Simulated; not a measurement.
# Grüneisen parameters and expansion of SnTe (Fm-3m)

Wanted: mode Grüneisen parameters of SnTe and a free-energy fit over volumes.

Program: an electronic-structure code. Level of theory: DFT LDA, scalar-relativistic, plane waves, PAW; PAW set soft_1. Results are calculated unless marked as measured.

Most raw output is cut from this account.

The database entry behind the starting cell differs from later determinations by our own check (about 0.3 % short), so it need not match the best structure at ambient conditions.

In doubt: the program warns that the response may not be converged on this k-mesh (steps 5, 7, 9, 11, 13), which bears on dielectric and field responses.

### 1. The structure

The structure is cubic, space group Fm-3m (No. 225). The conventional cell has a = 6.302 Å, b = 6.302 Å, c = 6.302 Å, α = 90.00°, β = 90.00°, γ = 90.00°. Nearest to Sn lie 6 Te at 3.15 Å. Nearest to Te lie 6 Sn at 3.15 Å. Farther neighbours and most contacts between anions are not listed.

### 2. Probe on a coarse mesh

Before spending time, one coarse run tells the gap and the pressure of the starting cell.

File input.yaml:

```yaml
crystal:
  lattice:
    - [0.0, 3.15085, 3.15085]
    - [3.15085, 0.0, 3.15085]
    - [3.15085, 3.15085, 0.0]
  atoms:
    - { symbol: Sn, position: [0.0, 0.0, 0.0] }
    - { symbol: Te, position: [0.5, 0.5, 0.5] }
kpoints:
  mp_grid: { grid: [6, 6, 6] }
hamiltonian:
  xc: lda
  pseudopotentials: { kind: paw, paw: { folder: soft_1 }, xc_functional: pbe }
scf:
  occupations: { method: gaussian, width: 0.1 }
  lower_state_search: "off"
output:
  forces: true
  stress: true
  eigenvalues: true
```

Run with:

```console
dft run input.yaml --threads 8 --pin off --max-ram 16384MiB --backend cpu --events-out ev --progress --plain --runs-dir out
```

Elapsed: 0.95 s, on 8 threads of Arm Neoverse V1, shared host; peak memory 0.33 GiB; 2.3 s of CPU time.

Numbers from this step:

```
pressure          : -1.510 GPa
volume per atom   : 31.28 Å³/atom
gap on the k-mesh : 0.1056 eV
```

The start is under -1.5 GPa at this level and looks like an insulator or semiconductor on this mesh.

### 3. Relaxation

The vibrations must be taken about the equilibrium of this functional, not about the starting cell, so the structure is relaxed.

input.yaml, the sections that differ from step 2:

```yaml
kpoints:
  mp_grid: { grid: [10, 10, 10] }
scf:
  occupations: { method: gaussian, width: 0.01 }
  lower_state_search: "off"
relax:
  adjacent_minimum: "off"
  f_tol: 0.005
  max_steps: 80
  cell: { stress_tol: 0.05 }
# crystal, hamiltonian, output: as in step 2
```

It took 2.5 s on 8 threads; peak memory 0.41 GiB.

Step by step:

| step | energy less that of the first step (eV) | largest force component (eV/Å) | pressure (GPa) | volume (Å³) |
| --- | --- | --- | --- | --- |
| 1 | 0.0000 | 0.0000 | -1.50 | 62.56 |
| 2 | -0.0084 | 0.0000 | 0.64 | 59.87 |
| 3 | -0.0097 | 0.0000 | -0.03 | 60.65 |
| 4* | -0.0094 | 0.0000 | -0.04 | 60.65 |

Relaxation steps marked * repeat the geometry before them on a plane-wave basis chosen anew for their cell, so energy and pressure can jump there.

The run keeps the 48 symmetry operations that it works with, so distortions that break them were not tested.

| conventional cell, symmetrised | before | after | change |
| --- | --- | --- | --- |
| a (Å) | 6.302 | 6.237 | -1.0 % |
| b (Å) | 6.302 | 6.237 | -1.0 % |
| c (Å) | 6.302 | 6.237 | -1.0 % |
| volume (Å³/atom) | 31.28 | 30.33 | -3.1 % |

The relaxed structure:

```xyz
2
Lattice="0.0000 3.1185 3.1185 3.1185 0.0000 3.1185 3.1185 3.1185 0.0000" Properties=species:S:1:pos:R:3 pbc="T T T"
Sn    0.0000    0.0000    0.0000
Te    3.1185    3.1185    3.1185
```

This step gave:

```
pressure          : -0.03638 GPa
gap on the k-mesh : 0.1962 eV
volume per atom   : 30.33 Å³/atom
```

The relaxation ends with a pressure of -0.04 GPa.

### 4. Relaxing to small residual forces and stress

The relaxation is repeated with tighter thresholds on force and stress, since phonons are sensitive to what is left; a change of mesh or smearing in the input moves the cell too.

input.yaml, the sections that differ from step 3:

```yaml
crystal:
  lattice:
    - [0.0, 3.1184625024, 3.1184625024]
    - [3.1184625024, 0.0, 3.1184625024]
    - [3.1184625024, 3.1184625024, 0.0]
  atoms:
    - { symbol: Sn, position: [0.0, 0.0, 0.0] }
    - { symbol: Te, position: [0.5, 0.5, 0.5] }
kpoints:
  mp_grid: { grid: [12, 12, 12] }
relax:
  adjacent_minimum: "off"
  f_tol: 0.001
  max_steps: 60
  cell: { stress_tol: 0.01 }
# hamiltonian, scf, output: as in step 3
```

It took 3.3 s on 8 threads; peak memory 0.44 GiB.

Little changed from the start: no atom moved by 0.005 Å and no cell edge by 0.1 %.

This step gave:

```
pressure          : -5.84e-5 GPa
gap on the k-mesh : 0.1982 eV
volume per atom   : 30.31 Å³/atom
```

The residual pressure is -5.8e-5 GPa, small enough for phonons.

### 5. Lattice dynamics at this volume, occupations Gaussian, smearing width 0.01 eV

Phonons at this volume give one point of F(V, T); meshes stay fixed along the series.

input.yaml, the sections that differ from step 4:

```yaml
crystal:
  lattice:
    - [0.0, 3.1178452154, 3.1178452154]
    - [3.1178452154, 0.0, 3.1178452154]
    - [3.1178452154, 3.1178452154, 0.0]
  atoms:
    - { symbol: Sn, position: [0.0, 0.0, 0.0] }
    - { symbol: Te, position: [0.5, 0.5, 0.5] }
output:
  eigenvalues: true
phonons:
  method: dfpt
  qmesh: [4, 4, 4]
  temperatures: { t_max: 1000, t_step: 50 }
  qpath:
    path:
      - [[0.0, 0.0, 0.0], [0.5, 0.0, 0.5], [0.625, 0.25, 0.625]]
      - [[0.375, 0.375, 0.75], [0.0, 0.0, 0.0], [0.5, 0.5, 0.5], [0.5, 0.25, 0.75], [0.5, 0.0, 0.5]]
    npoints: 10
# kpoints, hamiltonian, scf: as in step 4
# relax: removed
```

Wall time 4.3 min (8 threads); peak memory 4.4 GiB; 33 min of CPU time.

This step gave:

```yaml
gamma_frequencies: 0, 0, 0, 28.68, 28.68, 28.68 cm⁻¹ (negative: imaginary)
lowest_frequency_on_the_path: 0 cm⁻¹
zero_point_energy: 0.03040 eV/cell
point_group: m-3m
highest_frequency: 138.8 cm⁻¹
debye_temperature_from_the_second_moment: 159 K
```

LO-TO term included. The phonon branches at the labelled points (cm⁻¹):

| point | branch 1 | branch 2 | branch 3 | branch 4 | branch 5 | branch 6 |
| --- | --- | --- | --- | --- | --- | --- |
| Γ | 0 | 0 | 0 | 29 | 29 | 103 |
| halfway | 30 | 30 | 76 | 76 | 92 | 107 |
| X | 35 | 35 | 48 | 81 | 81 | 84 |
| halfway | 40 | 48 | 51 | 84 | 86 | 94 |
| U | 53 | 54 | 68 | 83 | 95 | 115 |
| jump to K | 53 | 54 | 68 | 83 | 95 | 115 |
| halfway | 36 | 67 | 84 | 89 | 104 | 128 |
| Γ | 0 | 0 | 0 | 29 | 29 | 103 |
| halfway | 51 | 51 | 68 | 102 | 102 | 135 |
| L | 81 | 81 | 103 | 103 | 110 | 126 |
| halfway | 60 | 65 | 87 | 96 | 106 | 119 |
| W | 46 | 46 | 86 | 86 | 92 | 101 |
| halfway | 42 | 51 | 59 | 84 | 87 | 101 |
| X | 35 | 35 | 48 | 81 | 81 | 84 |

Tetrahedra on 20 20 20, mean over bins of 2 cm⁻¹. The phonon density of states by wavenumber; read off at these points:

wavenumber (cm⁻¹), phonon density of states (1/cm⁻¹/cell) and a bar:
```
      1.0      0.000 
      5.0      0.000 
     11.0      0.000 
     15.0      0.001 
     21.0      0.003 #
     25.0      0.005 #
     29.0      0.010 ###
     35.0      0.019 #####
     39.0      0.036 #########
     43.0      0.049 #############
     49.0      0.072 ##################
     51.0      0.082 #####################
     53.0      0.079 ####################
     59.0      0.050 #############
     63.0      0.046 ############
     67.0      0.046 ############
     73.0      0.049 #############
     77.0      0.060 ###############
     81.0      0.066 #################
     85.0      0.113 #############################
     87.0      0.113 #############################
     91.0      0.086 ######################
     97.0      0.089 #######################
    101.0      0.101 ##########################
    103.0      0.117 ##############################
    105.0      0.106 ###########################
    111.0      0.026 #######
    115.0      0.038 ##########
    119.0      0.039 ##########
    125.0      0.034 #########
    129.0      0.024 ######
    135.0      0.007 ##
    139.0      0.000
```

Harmonic. Thermo, by row:

| T (K) | F_vib (meV/atom) | S (J/mol-atom/K) | C_V (J/mol-atom/K) |
| --- | --- | --- | --- |
| 0 | 15.2 | 0 | 0 |
| 50 | 13.38 | 10.37 | 15.99 |
| 100 | 4.29 | 23.86 | 22.07 |
| 150 | -10.63 | 33.16 | 23.6 |
| 200 | -29.67 | 40.04 | 24.17 |
| 250 | -51.87 | 45.47 | 24.44 |
| 300 | -76.63 | 49.94 | 24.59 |
| 350 | -103.5 | 53.73 | 24.69 |
| 400 | -132.2 | 57.03 | 24.75 |
| 450 | -162.6 | 59.95 | 24.79 |
| 500 | -194.3 | 62.57 | 24.82 |
| 550 | -227.4 | 64.93 | 24.84 |
| 600 | -261.6 | 67.09 | 24.85 |
| 650 | -296.9 | 69.08 | 24.87 |
| 700 | -333.1 | 70.93 | 24.88 |
| 750 | -370.4 | 72.64 | 24.89 |
| 800 | -408.4 | 74.25 | 24.89 |
| 850 | -447.3 | 75.76 | 24.9 |
| 900 | -486.9 | 77.18 | 24.9 |
| 950 | -527.3 | 78.53 | 24.91 |
| 1000 | -568.3 | 79.81 | 24.91 |

The modes has structure finer than the step of the table below, so its rows give means over 5 cm⁻¹, whole bins alone (the curve runs from -10 to 153 cm⁻¹). Peaks (cm⁻¹: height): Sn 51.5: 0.0543, 85.3: 0.0396, 118.1: 0.0255; Te 85.3: 0.0681, 102.7: 0.0881.

Phonopy on the run's constants, 15x15x15 mesh, Gaussian sigma 2.0 cm⁻¹. The modes by wavenumber; means over each step; values in 1/cm⁻¹/cell:

| wavenumber (cm⁻¹) | Sn | Te |
| --- | --- | --- |
| -5 | 8.1e-6 | 8.1e-6 |
| 0 | 6.5e-5 | 7.2e-5 |
| 5 | 9.0e-6 | 9.7e-6 |
| 10 | 1.2e-4 | 8.0e-5 |
| 15 | 8.2e-4 | 5.5e-4 |
| 20 | 0.00138 | 9.1e-4 |
| 25 | 0.00398 | 0.00232 |
| 30 | 0.00748 | 0.00431 |
| 35 | 0.0139 | 0.00771 |
| 40 | 0.0260 | 0.0138 |
| 45 | 0.0387 | 0.0201 |
| 50 | 0.0511 | 0.0224 |
| 55 | 0.0452 | 0.0189 |
| 60 | 0.0342 | 0.0155 |
| 65 | 0.0311 | 0.0150 |
| 70 | 0.0316 | 0.0146 |
| 75 | 0.0340 | 0.0191 |
| 80 | 0.0358 | 0.0368 |
| 85 | 0.0384 | 0.0637 |
| 90 | 0.0333 | 0.0599 |
| 95 | 0.0246 | 0.0601 |
| 100 | 0.0215 | 0.0788 |
| 105 | 0.0196 | 0.0732 |
| 110 | 0.0187 | 0.0278 |
| 115 | 0.0219 | 0.0112 |
| 120 | 0.0245 | 0.0120 |
| 125 | 0.0221 | 0.0101 |
| 130 | 0.0141 | 0.00752 |
| 135 | 0.00505 | 0.00314 |
| 140 | 8.6e-4 | 5.5e-4 |
| 145 | 1.3e-5 | 7.4e-6 |
| 150 | 0 | 0 |

Born charge (rows field, columns displacement) (e), principal values of the symmetric part by kind of site:

| atom | atoms with these values | low | middle | high | mean |
| --- | --- | --- | --- | --- | --- |
| Sn1 | 1 | 8.38 | 8.38 | 8.38 | 8.38 |
| Te2 | 1 | -8.38 | -8.38 | -8.38 | -8.38 |

In full for Te2:

```
-8.38  0.00  0.00
 0.00 -8.38  0.00
 0.00  0.00 -8.38
```

ε∞:

```
93.98  0.00  0.00
 0.00 93.98  0.00
 0.00  0.00 93.98
```

No LO-TO term. The modes at Γ (shares of kinetic energy by element, %):

| mode | frequency (cm⁻¹) | symmetry | Sn % | Te % |
| --- | --- | --- | --- | --- |
| 1 | 0.0 | T1u | 48 | 52 |
| 2 | 0.0 | T1u | 48 | 52 |
| 3 | 0.0 | T1u | 48 | 52 |
| 4 | 28.7 | T1u | 52 | 48 |
| 5 | 28.7 | T1u | 52 | 48 |
| 6 | 28.7 | T1u | 52 | 48 |

Displacements in mode 4 (28.7 cm⁻¹), the largest set to 1:
```
Sn1 -0.13 -0.08  1.00
Te2  0.12  0.07 -0.93
```

No mode is imaginary beyond numerical noise at the solved wavevectors.

### 6. A cell at another volume, V/V0 1.015

Symmetry fixes every atom, so a single point at the scaled cell gives the energy and pressure of this member.

The cell differs from the one that the last finished run ended in (a 4.409 → 4.431 Å, b 4.409 → 4.431 Å, c 4.409 → 4.431 Å).

input.yaml, the sections that differ from step 5:

```yaml
crystal:
  lattice:
    - [0.0, 3.1333571385, 3.1333571385]
    - [3.1333571385, 0.0, 3.1333571385]
    - [3.1333571385, 3.1333571385, 0.0]
  atoms:
    - { symbol: Sn, position: [0.0, 0.0, 0.0] }
    - { symbol: Te, position: [0.5, 0.5, 0.5] }
output:
  forces: true
  stress: true
  eigenvalues: true
# kpoints, hamiltonian, scf: as in step 5
# phonons: removed
```

Wall time 1.4 s (8 threads); peak memory 0.42 GiB; 5.6 s of CPU time.

Numbers from this step:

```yaml
pressure: -0.7287 GPa
gap_on_the_k_mesh: 0.1544 eV
volume_per_atom: 30.76 Å³/atom
```

The run ends at a pressure of -0.73 GPa.

### 7. Lattice dynamics at this volume, occupations Gaussian, smearing width 0.01 eV (run 2)

The same q-mesh and k-mesh are kept at every volume, so that much of their error can cancel in the differences.

input.yaml, as its differences from that of step 6:

```diff
@@ -17,4 +17,11 @@
 output:
-  forces: true
-  stress: true
   eigenvalues: true
+phonons:
+  method: dfpt
+  qmesh: [4, 4, 4]
+  temperatures: { t_max: 1000, t_step: 50 }
+  qpath:
+    path:
+      - [[0.0, 0.0, 0.0], [0.5, 0.0, 0.5], [0.625, 0.25, 0.625]]
+      - [[0.375, 0.375, 0.75], [0.0, 0.0, 0.0], [0.5, 0.5, 0.5], [0.5, 0.25, 0.75], [0.5, 0.0, 0.5]]
+    npoints: 10
```

The job ended after 4.3 min (8 threads; peak memory 4.4 GiB).

LO-TO term included. The phonon branches at the labelled points (cm⁻¹):

| point | branch 1 | branch 2 | branch 3 | branch 4 | branch 5 | branch 6 |
| --- | --- | --- | --- | --- | --- | --- |
| Γ | 0 | 0 | 0 | 8 | 8 | 98 |
| halfway | 30 | 30 | 70 | 70 | 89 | 105 |
| X | 34 | 34 | 46 | 75 | 75 | 78 |
| halfway | 40 | 47 | 50 | 78 | 81 | 89 |
| U | 51 | 54 | 67 | 77 | 91 | 111 |
| jump to K | 51 | 54 | 67 | 77 | 91 | 111 |
| halfway | 36 | 64 | 82 | 84 | 101 | 126 |
| Γ | 0 | 0 | 0 | 8 | 8 | 98 |
| halfway | 49 | 49 | 66 | 98 | 98 | 132 |
| L | 78 | 78 | 100 | 100 | 107 | 123 |
| halfway | 59 | 64 | 84 | 93 | 104 | 116 |
| W | 46 | 46 | 80 | 80 | 90 | 99 |
| halfway | 42 | 50 | 58 | 78 | 81 | 97 |
| X | 34 | 34 | 46 | 75 | 75 | 78 |

No mode is imaginary beyond numerical noise at the solved wavevectors.

### 8. Single point at a scaled cell, V/V0 0.985

The cell differs from the one that the last finished run ended in (a 4.431 → 4.387 Å, b 4.431 → 4.387 Å, c 4.431 → 4.387 Å).

input.yaml, the sections that differ from step 7:

```yaml
crystal:
  lattice:
    - [0.0, 3.1021773871, 3.1021773871]
    - [3.1021773871, 0.0, 3.1021773871]
    - [3.1021773871, 3.1021773871, 0.0]
  atoms:
    - { symbol: Sn, position: [0.0, 0.0, 0.0] }
    - { symbol: Te, position: [0.5, 0.5, 0.5] }
output:
  forces: true
  stress: true
  eigenvalues: true
# kpoints, hamiltonian, scf: as in step 7
# phonons: removed
```

Wall time 0.76 s (8 threads); peak memory 0.42 GiB.

The run ends at a pressure of 0.79 GPa.

### 9. Lattice dynamics at this volume, occupations Gaussian, smearing width 0.01 eV (run 3)

input.yaml, as its differences from that of step 8:

```diff
@@ -17,4 +17,11 @@
 output:
-  forces: true
-  stress: true
   eigenvalues: true
+phonons:
+  method: dfpt
+  qmesh: [4, 4, 4]
+  temperatures: { t_max: 1000, t_step: 50 }
+  qpath:
+    path:
+      - [[0.0, 0.0, 0.0], [0.5, 0.0, 0.5], [0.625, 0.25, 0.625]]
+      - [[0.375, 0.375, 0.75], [0.0, 0.0, 0.0], [0.5, 0.5, 0.5], [0.5, 0.25, 0.75], [0.5, 0.0, 0.5]]
+    npoints: 10
```

It took 3.9 min on 8 threads; peak memory 4.3 GiB.

LO-TO term included. Phonon branches along the path, in cm⁻¹:

| point | branch 1 | branch 2 | branch 3 | branch 4 | branch 5 | branch 6 |
| --- | --- | --- | --- | --- | --- | --- |
| Γ | 0 | 0 | 0 | 40 | 40 | 107 |
| halfway | 30 | 30 | 82 | 82 | 96 | 108 |
| X | 35 | 35 | 48 | 87 | 87 | 91 |
| halfway | 41 | 48 | 51 | 91 | 91 | 99 |
| U | 54 | 54 | 69 | 89 | 99 | 119 |
| jump to K | 54 | 54 | 69 | 89 | 99 | 119 |
| halfway | 36 | 70 | 86 | 95 | 107 | 131 |
| Γ | 0 | 0 | 0 | 40 | 40 | 107 |
| halfway | 52 | 52 | 69 | 106 | 106 | 138 |
| L | 84 | 84 | 106 | 106 | 112 | 128 |
| halfway | 61 | 66 | 90 | 100 | 109 | 123 |
| W | 46 | 46 | 92 | 92 | 95 | 104 |
| halfway | 42 | 51 | 60 | 90 | 92 | 105 |
| X | 35 | 35 | 48 | 87 | 87 | 91 |

No mode is imaginary beyond numerical noise at the solved wavevectors. The highest zone-centre mode (no LO–TO term) moved by +38.8 % for a volume change of -1.5 %.

### 10. Single point at a scaled cell, V/V0 1.03

input.yaml, the sections that differ from step 9:

```yaml
crystal:
  lattice:
    - [0.0, 3.1487169778, 3.1487169778]
    - [3.1487169778, 0.0, 3.1487169778]
    - [3.1487169778, 3.1487169778, 0.0]
  atoms:
    - { symbol: Sn, position: [0.0, 0.0, 0.0] }
    - { symbol: Te, position: [0.5, 0.5, 0.5] }
output:
  forces: true
  stress: true
  eigenvalues: true
# kpoints, hamiltonian, scf: as in step 9
# phonons: removed
```

The job ended after 0.85 s (8 threads; peak memory 0.42 GiB; 5 s of CPU time).

The run ends at a pressure of -1.40 GPa.

### 11. Phonons, occupations Gaussian, smearing width 0.01 eV

input.yaml, as its differences from that of step 10:

```diff
@@ -17,4 +17,11 @@
 output:
-  forces: true
-  stress: true
   eigenvalues: true
+phonons:
+  method: dfpt
+  qmesh: [4, 4, 4]
+  temperatures: { t_max: 1000, t_step: 50 }
+  qpath:
+    path:
+      - [[0.0, 0.0, 0.0], [0.5, 0.0, 0.5], [0.625, 0.25, 0.625]]
+      - [[0.375, 0.375, 0.75], [0.0, 0.0, 0.0], [0.5, 0.5, 0.5], [0.5, 0.25, 0.75], [0.5, 0.0, 0.5]]
+    npoints: 10
```

Wall time 4.4 min (8 threads); peak memory 4.5 GiB; 34 min of CPU time.

The lowest solved frequency is -26.9 cm⁻¹, so the cell is unstable here at these settings (gap near zero, smearing on, k-mesh not tested) and gives no valid free energy.

### 12. A cell at another volume, V/V0 0.97

The cell differs from the one that the last finished run ended in (a 4.453 → 4.365 Å, b 4.453 → 4.365 Å, c 4.453 → 4.365 Å).

input.yaml, the sections that differ from step 11:

```yaml
crystal:
  lattice:
    - [0.0, 3.0863496761, 3.0863496761]
    - [3.0863496761, 0.0, 3.0863496761]
    - [3.0863496761, 3.0863496761, 0.0]
  atoms:
    - { symbol: Sn, position: [0.0, 0.0, 0.0] }
    - { symbol: Te, position: [0.5, 0.5, 0.5] }
output:
  forces: true
  stress: true
  eigenvalues: true
# kpoints, hamiltonian, scf: as in step 11
# phonons: removed
```

Run time: 0.78 s. Hardware: 8 threads; peak memory 0.42 GiB; 4.4 s of CPU time.

The run ends at a pressure of 1.65 GPa.

### 13. Lattice dynamics at this volume, occupations fixed

input.yaml, the sections that differ from step 12:

```yaml
scf:
  occupations: { method: fixed }
  lower_state_search: "off"
output:
  eigenvalues: true
phonons:
  method: dfpt
  qmesh: [4, 4, 4]
  temperatures: { t_max: 1000, t_step: 50 }
  qpath:
    path:
      - [[0.0, 0.0, 0.0], [0.5, 0.0, 0.5], [0.625, 0.25, 0.625]]
      - [[0.375, 0.375, 0.75], [0.0, 0.0, 0.0], [0.5, 0.5, 0.5], [0.5, 0.25, 0.75], [0.5, 0.0, 0.5]]
    npoints: 10
# crystal, kpoints, hamiltonian: as in step 12
```

It took 4 min on 8 threads; peak memory 4.3 GiB; 31 min of CPU time.

No mode is imaginary beyond numerical noise at the solved wavevectors. The highest zone-centre mode (no LO–TO term) moved by +69.5 % for a volume change of -3.0 %.

[end of part 1 of 2]

[Logs are printed without paths, hosts, clocks, repeated set-up lines and the standing remarks that a program may print on its own settings, such as how far it seeks lower states.]

[Hosts, paths, dates, database ids (printed as entryN), source tags and the programs' standing remarks are cut or masked in the printed files.]

[A step with changed settings may run another functional than the one named; its input shows which.]

[Of the runs on displaced cells, only some may be shown.]
